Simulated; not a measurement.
# Calculated records

## A hypothetical structure for Mg6BRh

It takes space group P4/mmm (No. 123, tetragonal). The conventional cell has a = 4.064 Å, b = 4.064 Å, c = 8.362 Å, α = 90.00°, β = 90.00°, γ = 90.00°. Rh has 12 Mg at 2.87 to 2.93 Å nearest. Mg has 8 Mg at 2.87 to 2.93 Å and 2 B at 2.90 Å and 2 Rh at 2.93 Å nearest. Nearest to Mg lie 4 Rh at 2.87 Å and 8 Mg at 2.93 Å. Mg has 4 B at 2.87 Å and 8 Mg at 2.90 Å nearest. B has 12 Mg at 2.87 to 2.90 Å nearest. Farther neighbours are not listed.

| Quantity | Value |
| --- | --- |
| method | DFT, PBE, plane-wave PAW, files of the set soft_1, scalar-relativistic, no spin, cell and ions relaxed at zero pressure; PAW set soft_1 (and 1 further level or step) |
| program | unnamed code |
| settings of one run | cutoff 420 eV, 6×6×3 k-mesh, Fermi-Dirac occupations, smearing width 0.05 eV, PAW set soft 1 |
| cost | 2 runs, 18 s in all on 4 threads of Arm Neoverse V2, shared host (the runs of this entry) |
| notes | Bands cross the Fermi level, so it is a metal or semimetal at this level. The runs have no spin, and magnetism wasn’t tested. |
| space group, relaxed | P4/mmm |
| conventional cell | a = 4.064, b = 4.064, c = 8.362 Å; α = 90.0°, β = 90.0°, γ = 90.0° |
| volume per atom | 17.26 Å³ (guess 21.15) |

Mg6BRh relaxes to P4/mmm with a = 4.064, b = 4.064 and c = 8.362 Å. The guessed volume was 23 % too large.

[Hosts, paths, dates, database ids (printed as entryN), source tags and the programs' standing remarks are cut or masked in the printed files.]
